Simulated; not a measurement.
# What HfTe2 (model cell, started as fluorite) distorts into, part 2 of 3

Aim: this structure of HfTe2 (model cell, started as fluorite) is to be tested for unstable modes, and one is followed downhill.

DFT PBEsol, scalar-relativistic, plane waves, PAW; PAW set soft_1.

So far, highest frequency on the path or at a solved wavevector (cm⁻¹): step 2 (phonons on a q mesh) 145. Also lowest frequency on the path (cm⁻¹): step 2 -108.

The structure was built from a prototype and need not be the compound's stable phase.

## Step 3: The mode frozen in, largest atomic shift 0 Å

The mode followed lies at q = (0, -0.5, -0.5) with frequency 107.5i cm⁻¹, the softest among the wavevectors solved. At small amplitude the distorted cell has space group no. 137 by a symmetry search on the positions. The undistorted cell that holds it gives the zero of energy on the same k mesh.

System of this step: HfTe2 (model cell, started as fluorite). Symmetry: Fm-3m, No. 225, cubic system. Conventional cell: a = 6.988 Å, b = 6.988 Å, c = 6.988 Å, α = 90.00°, β = 90.00°, γ = 90.00°. Nearest to Hf lie 8 Te at 3.03 Å. Nearest to Te lie 4 Hf at 3.03 Å. Farther neighbours and most contacts between anions are not listed.

Input file input.yaml:

```yaml
crystal:
  lattice:
    - [0.0, -3.4941924676, -3.4941924676]
    - [0.0, 3.4941924676, -3.4941924676]
    - [6.9883849353, 0.0, 0.0]
  atoms:
    - { symbol: Hf, position: [0.5, 0.5, 0.5] }
    - { symbol: Hf, position: [0.0, 0.0, 0.0] }
    - { symbol: Te, position: [0.0, 0.5, 0.75] }
    - { symbol: Te, position: [0.5, 0.0, 0.25] }
    - { symbol: Te, position: [0.0, 0.5, 0.25] }
    - { symbol: Te, position: [0.5, 0.0, 0.75] }
kpoints:
  mp_grid: { grid: [8, 8, 6] }
hamiltonian:
  xc: pbesol
  pseudopotentials: { kind: paw, paw: { folder: soft_1 }, xc_functional: pbe }
scf:
  occupations: { method: methfessel_paxton, width: 0.2 }
output:
  forces: true
  stress: true
  eigenvalues: true
```

The run is started by

```sh
$ dft run input.yaml --threads 4 --pin off --max-ram 10240MiB --backend cpu --events-out ev --progress --plain --runs-dir out
```

Numbers of over 12 decimals in the logs are rounded to 6 here.

The program printed:

```text
[...]
Crystal: 6 atoms, lattice volume = 170.648 Å³
Basis set: ecut = 420 eV, 3347 PW (Γ), exchange–correlation on 72×72×96 points (8 copies of the dense FFT grid, shifted against one another)
Bands: 70, of which v1, the nominal top of the filled ones, is band 58 counted from 1 (57 counted from 0)
Symmetry: 32 space group operations
[...]
k-points: 60 of 384
[...]
k-point 0: bands = [... 54 lower, 11.3752, 11.8091, 11.8091, 11.8098, 12.2307, 12.2311, 13.0459, 13.5479, ... 8 higher]
  k-point 1: bands = [... 54 lower, 10.8821, 11.4684, 11.7886, 11.7886, 12.2748, 12.5241, 12.6649, 12.9758, ... 8 higher]
  k-point 2: bands = [... 54 lower, 11.1284, 11.1284, 11.6803, 11.6803, 11.7369, 12.4001, 12.5497, 12.7997, ... 8 higher]
  k-point 59: bands = [... 54 lower, 10.8848, 10.8848, 12.5351, 12.5351, 13.0683, 13.0683, 13.1434, 13.1434, ... 8 higher]
[key lines of the parts left out:]
SCF converged after 9 iterations
Free energy (F): -58806.555993 eV
Fermi energy:    12.340653 eV
P = ⅓ Tr σ = -0.0787 GPa (-0.787 kbar)
```

Wall time 15 s (4 threads of Arm Neoverse V1, shared host); peak memory 0.86 GiB; 58 s of CPU time.

This step gave:

```yaml
pressure: -0.07866 GPa
energy_from_the_undistorted_cell: 0 meV/atom
```

The run ends at a pressure of -0.08 GPa.

## Step 4: The mode frozen in, largest atomic shift 0.32 Å

The atoms are moved along the unstable eigenvector, the largest shift by 0.32 Å, with the cell fixed.

input.yaml, the sections that differ from step 3:

```yaml
crystal:
  lattice:
    - [0.0, -3.4941924676, -3.4941924676]
    - [0.0, 3.4941924676, -3.4941924676]
    - [6.9883849353, 0.0, 0.0]
  atoms:
    - { symbol: Hf, position: [0.5, 0.5, 0.5] }
    - { symbol: Hf, position: [0.0, 0.0, 0.0] }
    - { symbol: Te, position: [0.0, 0.5, 0.7042097347] }
    - { symbol: Te, position: [0.5, 0.0, 0.2957902653] }
    - { symbol: Te, position: [0.0, 0.5, 0.2042097347] }
    - { symbol: Te, position: [0.5, 0.0, 0.7957902653] }
output:
  forces: true
  stress: true
  eigenvalues: true
  write_density: true
  write_potential: true
  elf: true
  volumetric_format: npy
# kpoints, hamiltonian, scf: as in step 3
```

The program printed:

```text
[...]
Crystal: 6 atoms, lattice volume = 170.648 Å³
Basis set: ecut = 420 eV, 3347 PW (Γ), exchange–correlation on 72×72×96 points (8 copies of the dense FFT grid, shifted against one another)
Bands: 70, of which v1, the nominal top of the filled ones, is band 58 counted from 1 (57 counted from 0)
Symmetry: 16 space group operations
[...]
k-points: 60 of 384
[...]
k-point 0: bands = [... 54 lower, 11.2912, 11.3835, 11.9247, 11.9247, 12.0754, 12.1312, 12.8966, 14.2377, ... 8 higher]
  k-point 1: bands = [... 54 lower, 10.6095, 11.4803, 11.8322, 11.9517, 11.9517, 12.1730, 12.8322, 13.4370, ... 8 higher]
  k-point 2: bands = [... 54 lower, 10.5089, 10.8715, 11.7629, 11.9997, 11.9997, 12.2924, 12.6689, 12.7600, ... 8 higher]
  k-point 59: bands = [... 54 lower, 10.3888, 10.3888, 11.7331, 11.7331, 13.1794, 13.1794, 13.5295, 13.5295, ... 8 higher]
[key lines of the parts left out:]
SCF converged after 10 iterations
Free energy (F): -58806.825133 eV
Fermi energy:    11.978362 eV
P = ⅓ Tr σ = 1.1930 GPa (11.930 kbar)
```

It took 21 s on 4 threads; peak memory 0.86 GiB; 82 s of CPU time.

This step gave:

```yaml
pressure: 1.193 GPa
energy_from_the_undistorted_cell: -44.53 meV/atom
```

The energy, extrapolated to zero smearing, is -44.53 meV/atom against the undistorted cell.

The run ends at a pressure of 1.19 GPa, with forces up to 0.12 eV/Å.

## Step 5: Energy along the mode, all amplitudes (two of the runs are shown above)

An imaginary frequency means negative curvature, so the energy should fall and then rise again as anharmonic terms take over.

This step gave:

```
depth at the lowest point sampled  : 44.53 meV/atom
largest atomic shift at that point : 0.32 Å
```

The energy from the parent by largest atomic shift:

| largest atomic shift (Å) | energy from the parent (meV/atom) |
| --- | --- |
| 0.000 | 0 |
| 0.040 | -2.78 |
| 0.080 | -9.73 |
| 0.140 | -24.5 |
| 0.220 | -40.4 |
| 0.320 | -44.5 |
| 0.450 | -11.3 |
| 0.600 | 78.6 |

Displacement at unit largest shift by atom:

| atom | x (Å) | y (Å) | z (Å) | size |
| --- | --- | --- | --- | --- |
| Hf1 | 0.00 | 0.00 | 0.00 | 0.00 |
| Hf2 | 0.00 | 0.00 | 0.00 | 0.00 |
| Te3 | -1.00 | 0.00 | 0.00 | 1.00 |
| Te4 | 1.00 | 0.00 | 0.00 | 1.00 |
| Te5 | -1.00 | 0.00 | 0.00 | 1.00 |
| Te6 | 1.00 | 0.00 | 0.00 | 1.00 |

The lowest of the steps tried is at 0.32 Å, 44.5 meV/atom below the parent; the bottom of the well need not coincide with a step.

## Step 6: Relaxing from the distorted cell

Starting from the lowest point found, all atoms and the cell are let go, so that strain and other modes of the same symmetry can join in.

input.yaml: that of step 4 with these lines changed.

```diff
@@ -23,5 +23,6 @@
   eigenvalues: true
-  write_density: true
-  write_potential: true
-  elf: true
-  volumetric_format: npy
+relax:
+  adjacent_minimum: "off"
+  f_tol: 0.002
+  max_steps: 120
+  cell: { stress_tol: 0.03 }
```

The program printed:

```text
[...]
Crystal: 6 atoms, lattice volume = 170.648 Å³
Basis set: ecut = 420 eV, 3347 PW (Γ), exchange–correlation on 72×72×96 points (8 copies of the dense FFT grid, shifted against one another)
Bands: 70, of which v1, the nominal top of the filled ones, is band 58 counted from 1 (57 counted from 0)
Symmetry: 16 space group operations
[...]
k-points: 60 of 384
[...]
SCF iter   1: F=—  HF=-58811.767469 eV  |F-HF|=—  |Δ(HF+E_count)|=         —  Δρ=8.07e-2  dr2=2.84e1  ethr=3.10e-3  ⟨swp⟩=5.9  Hψ=14607  notcnv=0
[...]
SCF iter  10: F=-58806.825133 eV  HF=-58806.825133 eV  |F-HF|=1.08e-8  |Δ(HF+E_count)|=   9.87e-7  S|Δr|=    0.00e0  Δρ=5.18e-6  dr2=8.98e-8  ethr=8.62e-11  ⟨swp⟩=13.2  Hψ=22880  notcnv=0
SCF 1 converged in 10 iterations: F = -58806.825133 eV  dr2 = 8.98e-8
[...]
relax step   1: F+E_penalty+E_count = -58806.82513299 eV  Δ(F+E_penalty+E_count) = +0.000e0 eV  max|allowed force component| = 1.196e-1 eV/Å  Δτ_max = 0.0000 Å  P = +1.193 GPa  Ω = 170.648 Å³  (10 SCF iters, dr2 threshold 1.00e-7 eV, accepted)
Crystal: 6 atoms, lattice volume = 176.011 Å³
Basis set: ecut = 420 eV, 3445 PW (Γ), exchange–correlation on 72×72×96 points (8 copies of the dense FFT grid, shifted against one another)
[...]
SCF iter   8: F=-58806.850523 eV  HF=-58806.850522 eV  |F-HF|=1.02e-7  |Δ(HF+E_count)|=   1.53e-6  S|Δr|=    0.00e0  Δρ=9.99e-6  dr2=1.99e-7  ethr=5.17e-10  ⟨swp⟩=7.5  Hψ=21661  notcnv=0
SCF 2 converged in 8 iterations: F = -58806.850523 eV  dr2 = 1.99e-7
relax step   2: F+E_penalty+E_count = -58806.85052254 eV  Δ(F+E_penalty+E_count) = -2.539e-2 eV  max|allowed force component| = 1.517e-1 eV/Å  Δτ_max = 0.0461 Å  P = -1.204 GPa  Ω = 176.011 Å³  energy of the carried Pulay correction = -1.183e-3 eV  (8 SCF iters, dr2 threshold 6.00e-7 eV, accepted)
Crystal: 6 atoms, lattice volume = 173.387 Å³
Basis set: ecut = 420 eV, 3419 PW (Γ), exchange–correlation on 72×72×96 points (8 copies of the dense FFT grid, shifted against one another)
[...]
SCF iter   8: F=-58806.871710 eV  HF=-58806.871710 eV  |F-HF|=6.37e-8  |Δ(HF+E_count)|=   8.22e-7  S|Δr|=    0.00e0  Δρ=6.37e-6  dr2=1.14e-7  ethr=5.17e-10  ⟨swp⟩=5.6  Hψ=17075  notcnv=0
SCF 3 converged in 8 iterations: F = -58806.871710 eV  dr2 = 1.14e-7
relax step   3: F+E_penalty+E_count = -58806.87170981 eV  Δ(F+E_penalty+E_count) = -2.119e-2 eV  max|allowed force component| = 6.894e-3 eV/Å  Δτ_max = 0.0249 Å  P = +0.005 GPa  Ω = 173.387 Å³  energy of the carried Pulay correction = -6.119e-4 eV  (8 SCF iters, dr2 threshold 6.00e-7 eV, accepted)
[...]
relax step   4: F+E_penalty+E_count = -58806.87273810 eV  Δ(F+E_penalty+E_count) = -1.028e-3 eV  max|allowed force component| = 6.842e-3 eV/Å  Δτ_max = 0.0010 Å  P = +0.038 GPa  Ω = 173.367 Å³  energy of the carried Pulay correction = -6.074e-4 eV  (5 SCF iters, dr2 threshold 2.84e-7 eV, accepted)
[...]
relax step   5: F+E_penalty+E_count = -58806.87276052 eV  Δ(F+E_penalty+E_count) = -2.242e-5 eV  max|allowed force component| = 2.390e-3 eV/Å  Δτ_max = 0.0014 Å  P = +0.009 GPa  Ω = 173.468 Å³  energy of the carried Pulay correction = -6.296e-4 eV  (7 SCF iters, dr2 threshold 7.10e-9 eV, accepted)
[...]
relax step   6: F+E_penalty+E_count = -58806.87275737 eV  Δ(F+E_penalty+E_count) = +3.152e-6 eV  max|allowed force component| = 1.519e-5 eV/Å  Δτ_max = 0.0007 Å  P = +0.000 GPa  Ω = 173.501 Å³  energy of the carried Pulay correction = -6.369e-4 eV  (7 SCF iters, dr2 threshold 3.57e-10 eV, accepted)
Basis set: ecut = 420 eV, 3421 PW (Γ), exchange–correlation on 72×72×100 points (8 copies of the dense FFT grid, shifted against one another)
[...]
SCF iter   8: F=-58806.873377 eV  HF=-58806.873377 eV  |F-HF|=1.46e-11  |Δ(HF+E_count)|=  2.91e-11  S|Δr|=    0.00e0  Δρ=2.93e-8  dr2=4.46e-12  ethr=1.00e-12  ⟨swp⟩=6.0  Hψ=15937  notcnv=0
SCF 7 converged in 8 iterations: F = -58806.873377 eV  dr2 = 4.46e-12
relax step   7: F+E_penalty+E_count = -58806.87337675 eV  Δ(F+E_penalty+E_count) = -6.194e-4 eV  max|allowed force component| = 4.310e-5 eV/Å  Δτ_max = 0.0000 Å  P = -0.001 GPa  Ω = 173.501 Å³  stress off target by 1.10e-3 GPa  SCF on the basis re-selected at this cell (its energy is not comparable with the rows above)  (8 SCF iters)
basis re-selected at this cell: Δ(F+E_penalty+E_count) = -6.194e-4 eV, ΔP = -0.001 GPa vs the last step (what re-selecting the basis moved, of the pressure what is left beyond the Pulay correction that the steps carried, after the strain that the cell walked since its last selection, with what the two solves' SCF thresholds leave and, on support functions, any second-order correction that the steps lacked; it is no measure of the basis error at this ecutwfc). The dense FFT grid was sized anew with the basis: this SCF ran on 36×36×50 points, the steps before it on 36×36×48, so part of this shift can come from that change (see relax.cell in the input reference). [rest of the remark cut]
SCF converged after 8 iterations
[...]
Free energy (F): -58806.873377 eV
[...]
Internal energy: -58806.879893 eV  (E = F + TS)
E sigma→0 (E₀):  -58806.875006 eV
Entropy (-TS):   0.006517 eV (1.086 meV/atom)
Fermi energy:    11.659610 eV
[...]
--- Forces (eV/Å), atoms counted from 1 ---
  atom   1  Hf     0.00000000     0.00000000     0.00000000
  atom   2  Hf     0.00000000     0.00000000     0.00000000
  atom   3  Te    -0.00004310    -0.00000000    -0.00000000
  atom   4  Te     0.00004310     0.00000000    -0.00000000
  atom   5  Te    -0.00004310    -0.00000000     0.00000000
  atom   6  Te     0.00004310     0.00000000     0.00000000
  max |Σ_I F_I| component: 5.20e-18 eV/Å
--- Stress (GPa, compression-positive) ---
       -0.001104       0.000000       0.000000
        0.000000      -0.000434       0.000000
        0.000000      -0.000000      -0.000434
  P = ⅓ Tr σ = -0.0007 GPa (-0.007 kbar)
--- Band table (eV; the first three rows and the last of 60) ---
  k-point 0: bands = [... 54 lower, 10.8751, 11.1309, 11.4002, 11.8291, 11.8291, 11.9843, 12.6602, 13.8035, ... 8 higher]
  k-point 1: bands = [... 54 lower, 10.1955, 11.2201, 11.2985, 11.8461, 11.8461, 12.0217, 12.6043, 13.0257, ... 8 higher]
  k-point 2: bands = [... 54 lower, 10.3168, 10.4535, 11.4807, 11.8711, 11.8711, 12.1285, 12.4027, 12.4618, ... 8 higher]
  k-point 59: bands = [... 54 lower, 10.3272, 10.3272, 11.5411, 11.5411, 12.8041, 12.8041, 13.3131, 13.3131, ... 8 higher]
--- Relaxed structure (6 steps of the walk, 6 accepted, 1 SCFs on fresh bases) ---
  F+E_penalty+E_count = -58806.87337675 eV   max|allowed force component| = 4.310e-5 eV/Å   (the final SCF, on the basis selected at the relaxed cell)
  cell:  # Å, volume = 173.5009 Å³
    - [0, -3.471239, -3.471239]
    - [0, 3.471239, -3.471239]
    - [7.199507, 0, 0.0]
  atoms:
    - { symbol: Hf, position: [0.500000, 0.500000, 0.5] }
    - { symbol: Hf, position: [0, 0, 0] }
    - { symbol: Te, position: [0.0, 0.500000, 0.706792] }
    - { symbol: Te, position: [0.500000, 0.0, 0.293208] }
    - { symbol: Te, position: [0.0, 0.500000, 0.206792] }
    - { symbol: Te, position: [0.500000, 0.0, 0.793208] }
```

It took 1.8 min on 4 threads; peak memory 0.91 GiB; 6.9 min of CPU time.

Relaxation path:

| step | energy less that of the first step (eV) | largest force component (eV/Å) | pressure (GPa) | volume (Å³) |
| --- | --- | --- | --- | --- |
| 1 | 0.0000 | 0.1196 | 1.19 | 170.65 |
| 2 | -0.0254 | 0.1517 | -1.20 | 176.01 |
| 3 | -0.0466 | 0.0069 | 0.00 | 173.39 |
| 4 | -0.0476 | 0.0068 | 0.04 | 173.37 |
| 5 | -0.0476 | 0.0024 | 0.01 | 173.47 |
| 6 | -0.0476 | 0.0000 | 0.00 | 173.50 |
| 7* | -0.0482 | 0.0000 | 0.00 | 173.50 |

Relaxation steps marked * repeat the geometry before them on a plane-wave basis chosen anew for their cell, so energy and pressure can jump there.

Forces are held to the 16 operations that the run works with; a distortion that breaks them can't arise in this run.

| conventional cell, symmetrised | before | after | change |
| --- | --- | --- | --- |
| a (Å) | 4.942 | 4.909 | -0.7 % |
| b (Å) | 4.942 | 4.909 | -0.7 % |
| c (Å) | 6.988 | 7.200 | +3.0 % |
| volume (Å³/atom) | 28.44 | 28.92 | +1.7 % |

The atoms that moved most (Å, as changes of fractional coordinates times the final cell):

| atom | dx | dy | dz | length |
| --- | --- | --- | --- | --- |
| Te6 | -0.019 | 0.000 | 0.000 | 0.019 |
| Te5 | 0.019 | 0.000 | 0.000 | 0.019 |
| Te3 | 0.019 | 0.000 | 0.000 | 0.019 |
| Te4 | -0.019 | 0.000 | 0.000 | 0.019 |

Final coordinates:

```cif
data_structure
_symmetry_space_group_name_H-M 'P 1'
_symmetry_Int_Tables_number 1
_cell_length_a 4.9091
_cell_length_b 4.9091
_cell_length_c 7.1995
_cell_angle_alpha 90.000
_cell_angle_beta 90.000
_cell_angle_gamma 90.000
_cell_volume 173.50
loop_
_atom_site_label
_atom_site_type_symbol
_atom_site_fract_x
_atom_site_fract_y
_atom_site_fract_z
_atom_site_occupancy
Hf1 Hf 0.50000 0.50000 0.50000 1
Hf2 Hf 0.00000 0.00000 0.00000 1
Te3 Te 0.00000 0.50000 0.70679 1
Te4 Te 0.50000 0.00000 0.29321 1
Te5 Te 0.00000 0.50000 0.20679 1
Te6 Te 0.50000 0.00000 0.79321 1
```

Numbers from this step:

```
pressure        : -6.57e-4 GPa
volume per atom : 28.92 Å³
```

The distorted start has space group P4_2/nmc; the relaxation ends in P4_2/nmc.

## Step 7: The new phase in its own primitive cell

The relaxed structure is symmetrised, reduced to its primitive cell and relaxed tightly, as its phonons need.

input.yaml, the sections that differ from step 6:

```yaml
crystal:
  lattice:
    - [4.9090731422, 0.0, 0.0]
    - [0.0, 4.9090731422, 0.0]
    - [0.0, 0.0, 7.1995072416]
  atoms:
    - { symbol: Hf, position: [0.5, 0.5, 0.5] }
    - { symbol: Hf, position: [0.0, 0.0, 0.0] }
    - { symbol: Te, position: [0.0, 0.5, 0.7067918075] }
    - { symbol: Te, position: [0.5, 0.0, 0.2932081925] }
    - { symbol: Te, position: [0.0, 0.5, 0.2067918075] }
    - { symbol: Te, position: [0.5, 0.0, 0.7932081925] }
relax:
  adjacent_minimum: "off"
  f_tol: 0.001
  max_steps: 60
  cell: { stress_tol: 0.01 }
# kpoints, hamiltonian, scf, output: as in step 6
```

The program printed:

```text
[...]
Crystal: 6 atoms, lattice volume = 173.501 Å³
Basis set: ecut = 420 eV, 3421 PW (Γ), exchange–correlation on 72×72×100 points (8 copies of the dense FFT grid, shifted against one another)
Bands: 70, of which v1, the nominal top of the filled ones, is band 58 counted from 1 (57 counted from 0)
Symmetry: 16 space group operations
[...]
k-points: 60 of 384
[...]
cell:  # Å, volume = 173.5009 Å³
    - [4.9090731422, 0.0, 0.0]
    - [0.0, 4.9090731422, 0.0]
    - [0.0, 0.0, 7.1995072416]
  atoms:
    - { symbol: Hf, position: [0.5, 0.5, 0.500000] }
    - { symbol: Hf, position: [0.0, 0.0, 0.0] }
    - { symbol: Te, position: [0.0, 0.5, 0.706792] }
    - { symbol: Te, position: [0.5, 0.0, 0.293208] }
    - { symbol: Te, position: [0.0, 0.5, 0.206792] }
    - { symbol: Te, position: [0.5, 0.0, 0.793208] }
[key lines of the parts left out:]
SCF converged after 8 iterations
Free energy (F): -58806.873377 eV
Fermi energy:    11.659609 eV
P = ⅓ Tr σ = -0.0007 GPa (-0.007 kbar)
```

It took 36 s on 4 threads; peak memory 0.9 GiB.

Little changed from the start: no atom moved by 0.005 Å and no cell edge by 0.1 %.

This step gave:

| Quantity | Value |
| --- | --- |
| pressure | -6.60e-4 GPa |

The largest force component left is 0.043 meV/Å and the pressure is -0.001 GPa, within the tolerances set. The cell now holds 28.92 Å³/atom.

(Continued in part 3 of 3.)

[Logs are printed without paths, hosts, clocks, repeated set-up lines and the standing remarks that a program may print on its own settings, such as how far it seeks lower states.]

[Hosts, paths, dates, database ids (printed as entryN), source tags and the programs' standing remarks are cut or masked in the printed files.]
